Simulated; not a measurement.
# The 1T-HfSSe monolayer under a gate

Aim: charge, voltage and capacitance of the 1T-HfSSe monolayer in a field-effect set-up.

Main program and level: unnamed code; plane-wave DFT, PBE-D3(BJ), built-in PAW.

### 1. Set-up

The cell holds 3 atoms: 1 Se, 1 Hf and 1 S. Cell: a = 3.700 Å, b = 3.700 Å, c = 37.762 Å, α = 90.0°, β = 90.0°, γ = 120.0°. Vacuum lies along c.

### 2. Relaxation

The starting cell is a guess, so the in-plane lattice and the atoms are relaxed first, with the slab cut off from its images along the normal.

Contents of input.yaml:

```yaml
crystal:
  lattice:
    - [3.7, 0.0, 0.0]
    - [-1.85, 3.204293994, 0.0]
    - [0.0, 0.0, 37.7621215742]
  atoms:
    - { symbol: Se, position: [0.6666666667, 0.3333333333, 0.4554828829] }
    - { symbol: Hf, position: [0.0, 0.0, 0.5032135892] }
    - { symbol: S, position: [0.3333333333, 0.6666666667, 0.5445171171] }
  periodic: [true, true, false]
kpoints:
  mp_grid: { grid: [12, 12, 1] }
hamiltonian:
  xc: pbe
  dispersion: d3bj
scf:
  occupations: { method: fermi_dirac, width: 0.05 }
  convergence: { dr2_threshold: 1.0e-09 }
relax:
  f_tol: 0.004
  max_steps: 90
  cell: {}
output:
  write_potential: true
  write_density: true
  volumetric_format: npy
```

Started as:

```bash
> dft run input.yaml --threads 4 --pin off --max-ram 8192MiB --backend cpu --events-out ev --progress --plain --runs-dir out
```

Numbers of over 12 decimals in the logs are rounded to 6 here.

The program printed:

```text
Warning: relax.cell: scf.convergence.dr2_threshold = 1e-9 eV is looser than the 1.68023650861e-10 eV advised for a relaxation that steers and ends on the stress (1e-10 eV for each atom of the cell: 3, times the square of relax.cell.stress_2d_tol = 0.05 N/m over 13.4 Å (the atoms' height at the walk's start and 5 Å past either face), 3.742e-2 GPa, over a crystal's default 0.05). What an SCF threshold leaves in a stress goes as its square root, and in the free energy as the threshold itself, and one threshold admits the most on a small cell: [figures from the program's tests cut] Set scf.convergence.dr2_threshold to 1.68023650861e-10 eV or tighter. [rest of the remark cut]
Engine: dft, x86_64-unknown-linux-gnu
Pseudopotentials: kind: paw
Pseudopotential: Se, paw, valence charge 16, recommended cutoff 420 eV (normal), Se.paw
Pseudopotential: Hf, paw, valence charge 26, recommended cutoff 420 eV (normal), Hf.paw
Pseudopotential: S, paw, valence charge 6, recommended cutoff 420 eV (normal), S.paw
Functional definition: PBE
  parameter kappa = 0.804
  parameter beta = 0.066725
  exchange = pbe_x(kappa = kappa, mu = beta*pi^2/3)
  correlation = pbe_c(beta = beta)
Crystal: 3 atoms, lattice volume = 447.703 Å³
Basis set: ecut = 420 eV, 8755 PW (Γ), exchange–correlation on 50×50×512 points (8 copies of the dense FFT grid, shifted against one another)
Bands: 29, of which v1, the nominal top of the filled ones, is band 24 counted from 1 (23 counted from 0)
Symmetry: 6 space group operations
Space group: P3m1 (ITA 156), of the structure as read, at distance tolerance 7.7e-5 Å
k-points: 19 of 144 (time reversal used)
Non-local potential: Se, projectors of the file, l = 0: 2, l = 1: 2, l = 2: 3, l = 3: 1
Non-local potential: Hf, projectors of the file, l = 0: 3, l = 1: 2, l = 2: 2, l = 3: 3
Non-local potential: S, projectors of the file, l = 0: 2, l = 1: 2, l = 2: 2
PAW form: soft (Blöchl's): semilocal exchange-correlation on the pseudo side does not see the compensation charge
PAW one-centre angular grid: Se, 590 points (default); XC on 64 Gauss nodes
PAW one-centre angular grid: Hf, 590 points (default); XC on 64 Gauss nodes
PAW one-centre angular grid: S, 110 points (default); XC on 64 Gauss nodes
Initial density: superposition of atomic densities (neutral atoms: chi_scale 0, normalization atom), corrected by the library's trained network
Initial wavefunctions: pseudopotential atomic-orbital guess
Functional: x = pbe(κ = 0.804, μ = 0.219515), c = pbe(β = 0.066725)
SCF iter   1: F=—  HF=-22097.272966 eV  |F-HF|=—  |Δ(HF+E_count)|=         —  Δρ=1.11e-3  dr2=6.32e-2  ethr=1.77e-3  ⟨swp⟩=12.5  Hψ=3364  notcnv=0
preconditioner: auto → Resta (q_TF=auto, 1.880 Å⁻¹)  ε∞=1.7  [insulator: Δε(μ)=0.401 eV  Ē_g=11.758 eV  σ=0.050 eV  W_gap=0.96  n_scr=22 (ndim 8)  ℏωp=9.6 eV  f_vac=0.815  D(μ)=0.03/eV (n_scr^D=0)  ε∞_Penn≈1.7  vacuum switching on, ρ_ref=1.0e-2 e/Å³]
SCF iter   2: F=—  HF=-22097.294988 eV  |F-HF|=—  |Δ(HF+E_count)|=   2.20e-2  Δρ=2.49e-3  dr2=3.14e-1  ethr=1.32e-4  ⟨swp⟩=4.6  Hψ=1365  notcnv=0  defer=3
preconditioner: auto → LDOS  [insulator: Δε(μ)=0.215 eV  Ē_g=11.761 eV  σ=0.050 eV  W_gap=0.77  n_scr=22 (ndim 8)  ℏωp=9.6 eV  f_vac=0.815  D(μ)=0.17/eV (n_scr^D=2)  ε∞_Penn≈1.7  β→1.0]
SCF iter   3: F=—  HF=-22097.266824 eV  |F-HF|=—  |Δ(HF+E_count)|=   2.82e-2  Δρ=3.67e-4  dr2=1.38e-3  ethr=1.32e-4  ⟨swp⟩=3.6  Hψ=896  notcnv=0  defer=3
SCF iter   4: F=—  HF=-22097.266424 eV  |F-HF|=—  |Δ(HF+E_count)|=   4.00e-4  Δρ=1.13e-4  dr2=1.34e-4  ethr=2.88e-6  ⟨swp⟩=3.3  Hψ=1196  notcnv=0  defer=3
SCF iter   5: F=—  HF=-22097.266451 eV  |F-HF|=—  |Δ(HF+E_count)|=   2.70e-5  Δρ=6.48e-5  dr2=7.42e-5  ethr=2.78e-7  ⟨swp⟩=3.3  Hψ=1048  notcnv=0  defer=3
SCF iter   6: F=—  HF=-22097.266423 eV  |F-HF|=—  |Δ(HF+E_count)|=   2.82e-5  Δρ=1.28e-5  dr2=8.98e-7  ethr=1.55e-7  ⟨swp⟩=2.5  Hψ=718  notcnv=0  defer=3
SCF iter   7: F=—  HF=-22097.266510 eV  |F-HF|=—  |Δ(HF+E_count)|=   8.73e-5  Δρ=3.98e-6  dr2=1.37e-7  ethr=1.87e-9  ⟨swp⟩=3.5  Hψ=1268  notcnv=0  defer=3
SCF iter   8: F=—  HF=-22097.266510 eV  |F-HF|=—  |Δ(HF+E_count)|=   8.33e-8  Δρ=1.57e-6  dr2=1.78e-8  ethr=2.86e-10  ⟨swp⟩=3.4  Hψ=1216  notcnv=0  defer=3
SCF iter   9: F=—  HF=-22097.266510 eV  |F-HF|=—  |Δ(HF+E_count)|=   7.87e-9  Δρ=5.94e-7  dr2=1.55e-9  ethr=3.70e-11  ⟨swp⟩=2.8  Hψ=1079  notcnv=0  defer=3
SCF iter  10: F=-22097.266510 eV  HF=-22097.266510 eV  |F-HF|=3.12e-9  |Δ(HF+E_count)|=   1.38e-8  Δρ=1.38e-7  dr2=6.59e-11  ethr=2.08e-12  ⟨swp⟩=11.5  Hψ=4112  notcnv=0
SCF 1 converged in 10 iterations: F = -22097.266510 eV  dr2 = 6.59e-11
  greatest PAW one-centre occupation: 1.000 electrons in one spin orbital (limit 2), on the Se atom at site 0 (counted from 0), in its partial waves of l = 2
relax step   1: F+E_penalty+E_count = -22097.26650991 eV  Δ(F+E_penalty+E_count) = +0.000e0 eV  max|allowed force component| = 1.798e0 eV/Å  Δτ_max = 0.0000 Å  P = -3.891 N/m  Ω = 447.703 Å³  fix = [c, alpha, beta]  reactions: c -0.000 N/m  (10 SCF iters, accepted)
Crystal: 3 atoms, lattice volume = 444.465 Å³
Basis set: ecut = 420 eV, 8707 PW (Γ), exchange–correlation on 50×50×512 points (8 copies of the dense FFT grid, shifted against one another)
Initial density: handed on by an earlier stage of this run
Initial wavefunctions: those handed on with the density
iter 1 solved again at ethr=5.54e-4 eV; its pass at ethr=3.10e-3 eV (dr2=2.66e-1 eV) is discarded
SCF iter   1: F=—  HF=-22097.639839 eV  |F-HF|=—  |Δ(HF+E_count)|=         —  Δρ=4.23e-3  dr2=2.85e-1  ethr=5.54e-4  ⟨swp⟩=2.0  Hψ=3893  notcnv=0
preconditioner: auto → Resta (q_TF=auto, 1.883 Å⁻¹)  ε∞=1.6  [insulator: Δε(μ)=0.714 eV  Ē_g=12.070 eV  σ=0.050 eV  W_gap=1.00  n_scr=22 (ndim 8)  ℏωp=9.6 eV  f_vac=0.825  D(μ)=0.00/eV (n_scr^D=0)  ε∞_Penn≈1.6  vacuum switching on, ρ_ref=1.1e-2 e/Å³]
SCF iter   2: F=—  HF=-22097.602973 eV  |F-HF|=—  |Δ(HF+E_count)|=   3.69e-2  Δρ=2.72e-3  dr2=1.03e-1  ethr=5.54e-4  ⟨swp⟩=4.3  Hψ=1038  notcnv=0
SCF iter   3: F=—  HF=-22097.580566 eV  |F-HF|=—  |Δ(HF+E_count)|=   2.24e-2  Δρ=1.02e-3  dr2=7.92e-3  ethr=2.15e-4  ⟨swp⟩=3.8  Hψ=1162  notcnv=0  defer=2
SCF iter   4: F=—  HF=-22097.581231 eV  |F-HF|=—  |Δ(HF+E_count)|=   6.65e-4  Δρ=7.12e-4  dr2=1.37e-2  ethr=1.65e-5  ⟨swp⟩=3.4  Hψ=1201  notcnv=0  defer=3
SCF iter   5: F=—  HF=-22097.579726 eV  |F-HF|=—  |Δ(HF+E_count)|=   1.51e-3  Δρ=2.07e-4  dr2=1.65e-4  ethr=1.65e-5  ⟨swp⟩=2.2  Hψ=766  notcnv=0  defer=6
SCF iter   6: F=—  HF=-22097.579795 eV  |F-HF|=—  |Δ(HF+E_count)|=   6.96e-5  Δρ=7.18e-5  dr2=2.08e-5  ethr=3.43e-7  ⟨swp⟩=3.3  Hψ=1229  notcnv=0  defer=6
[...]
iter 1 solved again at ethr=1.05e-5 eV; its pass at ethr=3.10e-3 eV (dr2=5.03e-3 eV) is discarded
SCF iter   1: F=—  HF=-22097.588077 eV  |F-HF|=—  |Δ(HF+E_count)|=         —  Δρ=5.93e-4  dr2=4.72e-3  ethr=1.05e-5  ⟨swp⟩=3.0  Hψ=3258  notcnv=0
preconditioner: auto → Resta (q_TF=auto, 1.884 Å⁻¹)  ε∞=1.6  [insulator: Δε(μ)=0.767 eV  Ē_g=12.018 eV  σ=0.050 eV  W_gap=1.00  n_scr=22 (ndim 8)  ℏωp=9.7 eV  f_vac=0.822  D(μ)=0.00/eV (n_scr^D=0)  ε∞_Penn≈1.6  vacuum switching on, ρ_ref=1.0e-2 e/Å³]
SCF iter   2: F=—  HF=-22097.587580 eV  |F-HF|=—  |Δ(HF+E_count)|=   4.96e-4  Δρ=3.99e-4  dr2=2.81e-3  ethr=9.83e-6  ⟨swp⟩=2.9  Hψ=897  notcnv=0
SCF iter   3: F=—  HF=-22097.587157 eV  |F-HF|=—  |Δ(HF+E_count)|=   4.23e-4  Δρ=1.85e-4  dr2=5.05e-4  ethr=5.85e-6  ⟨swp⟩=2.9  Hψ=1012  notcnv=0
SCF iter   4: F=—  HF=-22097.587111 eV  |F-HF|=—  |Δ(HF+E_count)|=   4.64e-5  Δρ=1.20e-4  dr2=1.55e-4  ethr=1.05e-6  ⟨swp⟩=2.7  Hψ=696  notcnv=0
SCF iter   5: F=—  HF=-22097.587099 eV  |F-HF|=—  |Δ(HF+E_count)|=   1.13e-5  Δρ=4.72e-5  dr2=1.47e-5  ethr=3.23e-7  ⟨swp⟩=2.9  Hψ=876  notcnv=0
SCF iter   6: F=—  HF=-22097.587100 eV  |F-HF|=—  |Δ(HF+E_count)|=   1.03e-6  Δρ=1.49e-5  dr2=8.68e-7  ethr=3.06e-8  ⟨swp⟩=2.6  Hψ=962  notcnv=0
SCF iter   7: F=—  HF=-22097.587184 eV  |F-HF|=—  |Δ(HF+E_count)|=   8.38e-5  Δρ=3.03e-6  dr2=2.60e-8  ethr=1.81e-9  ⟨swp⟩=3.0  Hψ=1075  notcnv=0
SCF iter   8: F=—  HF=-22097.587184 eV  |F-HF|=—  |Δ(HF+E_count)|=   2.83e-8  Δρ=1.48e-6  dr2=6.49e-9  ethr=5.41e-11  ⟨swp⟩=3.2  Hψ=1312  notcnv=0
SCF iter   9: F=—  HF=-22097.587184 eV  |F-HF|=—  |Δ(HF+E_count)|=   8.55e-9  Δρ=5.15e-7  dr2=9.69e-10  ethr=2.08e-12  ⟨swp⟩=10.1  Hψ=4877  notcnv=0
SCF iter  10: F=-22097.587184 eV  HF=-22097.587184 eV  |F-HF|=1.13e-10  |Δ(HF+E_count)|=  7.17e-10  Δρ=9.30e-8  dr2=4.21e-11  ethr=2.02e-12  ⟨swp⟩=9.4  Hψ=3730  notcnv=0
SCF 3 converged in 10 iterations: F = -22097.587184 eV  dr2 = 4.21e-11
relax step   3: F+E_penalty+E_count = -22097.58718414 eV  Δ(F+E_penalty+E_count) = -7.302e-3 eV  max|allowed force component| = 2.695e-2 eV/Å  Δτ_max = 0.0303 Å  P = -0.226 N/m  Ω = 443.196 Å³  energy of the carried Pulay correction = +8.763e-5 eV  fix = [c, alpha, beta]  reactions: c -0.000 N/m  (10 SCF iters, accepted)
[...]
relax step   4: F+E_penalty+E_count = -22097.58747571 eV  Δ(F+E_penalty+E_count) = -2.916e-4 eV  max|allowed force component| = 5.779e-3 eV/Å  Δτ_max = 0.0002 Å  P = -0.054 N/m  Ω = 442.030 Å³  energy of the carried Pulay correction = +1.104e-4 eV  fix = [c, alpha, beta]  reactions: c -0.000 N/m  (8 SCF iters, accepted)
[...]
relax step   5: F+E_penalty+E_count = -22097.58750593 eV  Δ(F+E_penalty+E_count) = -3.022e-5 eV  max|allowed force component| = 2.119e-3 eV/Å  Δτ_max = 0.0007 Å  P = -0.000 N/m  Ω = 441.561 Å³  energy of the carried Pulay correction = +1.196e-4 eV  fix = [c, alpha, beta]  reactions: c -0.000 N/m  (7 SCF iters, accepted)
Initial wavefunctions: pseudopotential atomic-orbital guess (no wavefunctions were taken with the density)
iter 1 solved again at ethr=4.10e-7 eV; its pass at ethr=3.10e-3 eV (dr2=1.97e-4 eV) is discarded
SCF iter   1: F=—  HF=-22097.587276 eV  |F-HF|=—  |Δ(HF+E_count)|=         —  Δρ=5.65e-6  dr2=3.91e-8  ethr=4.10e-7  ⟨swp⟩=5.7  Hψ=5827  notcnv=0
eigensolver tolerance schedule: the retry pair's looser diagonalisation over-reported the residual by 5029.83 of it (diagonalisation noise at 1.98 of the residual, at the tolerance the schedule requests for it); recorded, not acted on — ethr = c·dr2/N_el stays at c = 1.0e-1
preconditioner: auto → Resta (q_TF=auto, 1.885 Å⁻¹)  ε∞=1.6  [insulator: Δε(μ)=0.727 eV  Ē_g=12.028 eV  σ=0.050 eV  W_gap=1.00  n_scr=22 (ndim 8)  ℏωp=9.7 eV  f_vac=0.823  D(μ)=0.00/eV (n_scr^D=0)  ε∞_Penn≈1.6  vacuum switching on, ρ_ref=1.0e-2 e/Å³]
SCF iter   2: F=—  HF=-22097.587361 eV  |F-HF|=—  |Δ(HF+E_count)|=   8.56e-5  Δρ=3.06e-6  dr2=3.04e-8  ethr=8.15e-11  ⟨swp⟩=5.2  Hψ=2002  notcnv=0
SCF iter   3: F=—  HF=-22097.587361 eV  |F-HF|=—  |Δ(HF+E_count)|=  6.88e-10  Δρ=1.62e-6  dr2=5.52e-9  ethr=6.33e-11  ⟨swp⟩=2.8  Hψ=924  notcnv=0
SCF iter   4: F=—  HF=-22097.587361 eV  |F-HF|=—  |Δ(HF+E_count)|=   4.04e-9  Δρ=8.20e-7  dr2=1.09e-8  ethr=1.15e-11  ⟨swp⟩=3.1  Hψ=1031  notcnv=0
SCF iter   5: F=-22097.587361 eV  HF=-22097.587361 eV  |F-HF|=6.98e-10  |Δ(HF+E_count)|=  5.31e-10  Δρ=4.06e-7  dr2=4.05e-10  ethr=2.08e-12  ⟨swp⟩=13.9  Hψ=5106  notcnv=0
SCF 6 converged in 5 iterations: F = -22097.587361 eV  dr2 = 4.05e-10
relax step   6: F+E_penalty+E_count = -22097.58736146 eV  Δ(F+E_penalty+E_count) = +1.445e-4 eV  max|allowed force component| = 2.056e-3 eV/Å  Δτ_max = 0.0000 Å  P = +0.002 N/m  Ω = 441.561 Å³  fix = [c, alpha, beta]  reactions: c +0.000 N/m  stress off target by 1.96e-3 N/m on what of the cell is left free  SCF on the basis re-selected at this cell (its energy is not comparable with the rows above)  (5 SCF iters)
basis re-selected at this cell: Δ(F+E_penalty+E_count) = +1.445e-4 eV, ΔP = +0.002 N/m vs the last step (what re-selecting the basis moved, of the pressure what is left beyond the Pulay correction that the steps carried, after the strain that the cell walked since its last selection, with what the two solves' SCF thresholds leave and, on support functions, any second-order correction that the steps lacked; it is no m [...]
SCF converged after 5 iterations
Free energy (F): -22097.587361 eV
Harris-Foulkes:  -22097.587361 eV  (|F-HF|=6.98e-10)
Internal energy: -22097.587333 eV  (E = F + TS)
E sigma→0 (E₀):  -22097.587347 eV
Entropy (-TS):   -0.000028 eV (-0.009 meV/atom)
Fermi energy:    -5.376003 eV
--- Per-component energies (eV) ---
  E_band       = -1305.394225
  E_kinetic    = 646.138095
  E_local      = -153983.085273  (includes V_loc(G=0)·N_el)
  E_nonlocal   = -1811.727058
  E_hartree    = 76327.355251
  E_xc         = -501.177691
  E_vxc        = -451.485399  (∫ρ·V_xc dr)
  E_paw        = -9437.856490  (= ΣΔE_a)
  E_vpaw       = 1640.056652  (= ΣTr[D̂ρ^β])
  E_aug_tail   = -0.000582  (compensation charges beyond the density's cutoff)
  E_ewald      = 66663.490589
  E_disp       = -0.724175  (pairwise vdW)
  E_smearing   = -0.000028  (= −TS)
  E_closure    = 0.000000  (closes the sum)
  Σ components = -22097.587361   (vs F -22097.587361, Δ=0.00e0)
--- Forces (eV/Å), atoms counted from 1 ---
  atom   1  Se     0.00000000     0.00000000     0.00048469
  atom   2  Hf    -0.00000000    -0.00000000    -0.00205680
  atom   3  S      0.00000000    -0.00000000     0.00157027
  max |Σ_I F_I| component: 1.84e-6 eV/Å
--- 2D stress c σ (N/m, compression-positive) ---
        0.001958       0.000000       0.000000
        0.000000       0.001958       0.000000
        0.000000       0.000000       0.000000
  P = ½ c Tr σ = 0.0020 N/m
--- Band table (eV; the first three rows and the last of 19) ---
  k-point 0: bands = [... 20 lower, -8.5847, -7.0064, -5.7141, -5.7141, -4.1150, -4.1150, -3.5400, -1.1754, ... 1 higher]
  k-point 1: bands = [... 20 lower, -8.5513, -6.8487, -6.2905, -5.9438, -4.0907, -3.8425, -3.3430, -1.0761, ... 1 higher]
  k-point 2: bands = [... 20 lower, -8.4738, -7.4073, -6.5816, -6.3454, -4.2780, -3.3304, -2.9788, -1.4329, ... 1 higher]
  k-point 18: bands = [... 20 lower, -9.3037, -8.0407, -7.9247, -7.8324, -3.3596, -2.8134, -2.5628, -0.4969, ... 1 higher]
  the weakly bound empty levels are not read free of the cell's end (no_gap_told)
--- Relaxed structure (5 steps of the walk, 5 accepted, 1 SCFs on fresh bases) ---
  F+E_penalty+E_count = -22097.58736146 eV   max|allowed force component| = 2.056e-3 eV/Å   (the final SCF, on the basis selected at the relaxed cell)
  cell:  # Å, volume = 441.5614 Å³
    - [3.674532, 0.0, 0]
    - [-1.837266, 3.182238, 0]
    - [0, 0, 37.7621215742]
  atoms:
    - { symbol: Se, position: [0.666667, 0.333333, 0.459827] }
    - { symbol: Hf, position: [0, 0, 0.503139] }
    - { symbol: S, position: [0.333333, 0.666667, 0.540248] }
```

The job ended after 90 s (4 threads of Intel Xeon at 2.50GHz (Skylake/Cascade Lake), shared host; peak memory 0.88 GiB).

Relaxation path:

```tsv
step	energy less that of the first step (eV)	largest force component (eV/Å)	volume (Å³)
1	0.0000	1.7984	447.70
2	-0.3134	0.3291	444.47
3	-0.3207	0.0269	443.20
4	-0.3210	0.0058	442.03
5	-0.3210	0.0021	441.56
6*	-0.3209	0.0021	441.56
```

Relaxation steps marked * repeat the geometry before them on a plane-wave basis chosen anew for their cell, so energy and pressure can jump there.

The run keeps the 6 symmetry operations that it works with, so distortions that break them were not tested.

```tsv
cell as run	before	after	change
a (Å)	3.700	3.675	-0.7 %
b (Å)	3.700	3.675	-0.7 %
```

The atoms that moved most (Å, along periodic axes as changes of fractional coordinates times the final cell, across vacuum about the mean position):

```tsv
atom	dx	dy	dz	length
Se1	0.000	0.000	0.164	0.164
S3	0.000	0.000	-0.161	0.161
```

The relaxed structure:

```xyz
3
Lattice="3.6745 0.0000 0.0000 -1.8373 3.1822 0.0000 0.0000 0.0000 37.7621" Properties=species:S:1:pos:R:3
Se    1.8373    1.0607   17.3640
Hf    0.0000    0.0000   18.9996
S     0.0000    2.1215   20.4009
```

The lattice constant a goes from 3.700 to 3.675 Å.

(Part 1 of 3 ends here.)

[Logs are printed without paths, hosts, clocks, repeated set-up lines and the standing remarks that a program may print on its own settings, such as how far it seeks lower states.]

[Hosts, paths, dates, database ids (printed as entryN), source tags and the programs' standing remarks are cut or masked in the printed files.]

[Maps of the electrostatic potential energy from the program leave out the sawtooth potential of an applied field or a dipole correction, so their vacuum need not be flat; planar profiles and work functions include it.]
